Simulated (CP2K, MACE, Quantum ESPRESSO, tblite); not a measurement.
**Bulk modulus of random cubic perovskite-type alloy of BaTiO3 and PbTiO3 (40 atoms) across programs**

Aim: pressure against volume for random cubic perovskite-type alloy of BaTiO3 and PbTiO3 (40 atoms), with plane waves as the reference.

Results are calculated, not measured.

## 1. The cell

The cell holds 40 atoms (4 Pb, 8 Ti, 24 O and 4 Ba), with edges of 7.97, 7.97 and 7.97 Å. Recipe: cubic perovskite-type BaTiO3, 2 x 2 x 2 conventional cells, 4 of 8 Ba sites given to Pb at random (x = 0.500), lattice by Vegard's rule (cell 3.985, 3.985, 3.985, 90, 90, 90); not relaxed, displaced by a Gaussian of 0.02 Å. Then the atoms were relaxed with MACE MPA-0 medium in the fixed cell.

## 2. The reference input

Quantum ESPRESSO 7.5: Kohn-Sham DFT, PBE, SSSP efficiency 1.3.0 pseudopotentials, plane waves. Its input, pw.in, for the unchanged cell:

```
&control
  calculation = 'scf'
  pseudo_dir = './pseudo'
  outdir = './tmp'
  disk_io = 'none'
  tprnfor = .true.
  tstress = .true.
/
&system
  ibrav = 0
  nat = 40
  ntyp = 4
  ecutwfc = 60
  ecutrho = 480
  nosym = .true.
  occupations = 'smearing'
  smearing = 'fd'
  degauss = 0.003675
/
&electrons
  conv_thr = 2.0e-07
  electron_maxstep = 100
  mixing_beta = 0.4
  mixing_mode = 'plain'
  diagonalization = 'david'
/
ATOMIC_SPECIES
Pb 207.200 Pb.upf
Ti 47.867 Ti.upf
O 15.999 O.upf
Ba 137.327 Ba.upf
CELL_PARAMETERS angstrom
7.97000 0.00000 0.00000
0.00000 7.97000 0.00000
0.00000 0.00000 7.97000
ATOMIC_POSITIONS crystal
Pb 0.01080 0.99185 0.02592
Ti 0.25557 0.24192 0.25820
O 0.24488 0.25279 0.99266
O 0.99623 0.24827 0.24175
[... 34 atom lines left out ...]
O 0.49440 0.75161 0.74621
O 0.75051 0.50548 0.74481
K_POINTS gamma
```

```console
$ OMP_NUM_THREADS=1 mpirun -np 2 pw.x -in pw.in > output.txt
```

Run time: 3.1 min. Hardware: 2 MPI ranks of Arm Neoverse V1, shared host; peak memory 1.4 GiB; 6.1 min of CPU time.

It converged with an r.m.s. force component of 0.66 eV/Å and a pressure of 4.7 GPa.

## 3. The levels

Every level solves the same cells as single points. CPU time is summed over a level's finished runs, on a host shared with the other runs, so it is rough; the force column is the median over cells of the r.m.s. difference of force components from the reference.

| level | basis or training data | k-points | runs finished | CPU time | peak memory (GiB) | force difference (meV/Å) |
| --- | --- | --- | --- | --- | --- | --- |
| QE, PBE | plane waves, SSSP efficiency, 60/480 Ry | Γ | 3 of 3 | 20 min | 1.4 | reference |
| CP2K double zeta, PBE | DZVP-UZH, GTH-PBE potentials, 800 Ry | Γ | 3 of 3 | - | - | 41 |
| CP2K double zeta, LDA | DZVP-MOLOPT-SR, GTH-PADE potentials, 800 Ry | Γ | 3 of 3 | - | - | 112 |
| MACE MP-0b3 medium | trained on PBE(+U) plane-wave data | - | 3 of 3 | - | - | 648 |
| MACE MPA-0 medium | trained on PBE(+U) plane-wave data | - | 3 of 3 | - | - | 660 |

Runs without a converged result: tblite GFN1-xTB, 2 single points (refused); tblite GFN1-xTB, 1 single point (crashed). A level enters a table below only where it finished every cell that the table needs.

The reference's own r.m.s. force component runs from 611 to 712 meV/Å over these cells. MACE MPA-0 medium relaxed the atoms, so in the cells that it relaxed its own forces are small, and its entry isn't an independent test there.

## 4. Pressure against volume

The cell is scaled evenly with fractional positions held. The unchanged volume is 12.657 Å³ an atom. Pressures in GPa:

```csv
level,-3 %,0,+3 %
"QE, PBE",10.59,4.66,-0.38
"CP2K double zeta, PBE",13.15,6.98,1.70
"CP2K double zeta, LDA",-0.42,-5.87,-10.49
MACE MP-0b3 medium,10.42,4.72,-0.14
MACE MPA-0 medium,11.73,5.48,0.16
```

Energy less that of the unchanged cell at the same level, in meV an atom:

```csv
level,-3 %,+3 %
"QE, PBE",18.88,-5.59
"CP2K double zeta, PBE",23.66,-10.08
"CP2K double zeta, LDA",-7.63,19.55
MACE MP-0b3 medium,17.75,-5.27
MACE MPA-0 medium,20.18,-6.51
```

## 5. Moduli

From the three volumes nearest the unchanged one: B from the slope of pressure against ln V and from the curvature of the energy, the pressure that the slope of the energy implies, and the volume change at which the printed pressure crosses zero (a dash if it doesn't within the range).

```csv
level,B from pressures (GPa),B from energies (GPa),printed pressure (GPa),pressure from energies (GPa),zero pressure at (%)
"QE, PBE",182.8,186.9,4.66,5.16,+2.8
"CP2K double zeta, PBE",190.8,191.0,6.98,7.12,-
"CP2K double zeta, LDA",167.8,167.7,-5.87,-5.74,-
MACE MP-0b3 medium,176.0,175.5,4.72,4.86,+2.9
MACE MPA-0 medium,192.9,192.3,5.48,5.63,-
```

As a check by hand on the reference: from -3 to +3 % the pressure falls by 10.97 GPa while ln V grows by 0.0600, a ratio of 182.8 GPa.

Gap between the highest filled and the lowest empty level on the runs' k-points, in eV:

```csv
level,-3 %,0,+3 %
"QE, PBE",1.94,1.97,1.99
"CP2K double zeta, PBE",1.79,1.83,1.85
"CP2K double zeta, LDA",1.87,1.89,1.91
```

## 6. What came out

The plane-wave reference (PBE) gives a bulk modulus of 182.8 GPa from its pressures, at a volume where its pressure is 4.66 GPa; that pressure crosses zero at +2.8 %. Other programs at PBE: CP2K double zeta, PBE 190.8 GPa (+4 %); its pressure lies +2.32 GPa from the reference's. Other functionals: CP2K double zeta, LDA 167.8 GPa (-8 %); its pressure lies -10.53 GPa from the reference's.

Learned potentials: MACE MP-0b3 medium 176.0 GPa (-4 %) and MACE MPA-0 medium 192.9 GPa (+5 %); their pressures lie +0.06 to +0.82 GPa from the reference's. The moduli are read at one volume but at unlike pressures, and a cell under tension is as a rule softer than one under compression. All slopes lie within 8 % of the reference's, while the pressures at one volume spread over 12.9 GPa, so the levels would settle at unlike volumes. Moduli from the energies run from 168 to 192 GPa, within 10 % of those from pressures. The reference's gap rises as the cell grows, from 1.94 eV at -3 % to 1.99 eV at +3 %.

**Limits.** Atoms are held in fractional coordinates, so these moduli are upper bounds to relaxed ones. Three points at finite strain give rough moduli, at the given volume rather than at zero pressure. Pressures at a fixed plane-wave cutoff or in a small atom-centred basis hold some basis error. The reference samples only Γ, in a cell whose shortest periodic width is 8 Å. Spin–orbit coupling is left out, which matters for the levels of the heavy elements. The reference isn't exact: its cutoffs and mesh weren't converged further here. The learned potentials mimic data converged in k, so the sampling error of the reference's coarse mesh counts against them here, while programs on the same mesh share it. The reference has no spin polarisation, so local moments can't form. Where levels are smeared, the DFT runs use Fermi–Dirac occupations at 580 K (0.05 eV), and energies are free energies.

[Logs are printed without paths, hosts, clocks, repeated set-up lines and the standing remarks that a program may print on its own settings, such as how far it seeks lower states.]

[Hosts, paths, dates, database ids (printed as entryN), source tags and the programs' standing remarks are cut or masked in the printed files.]
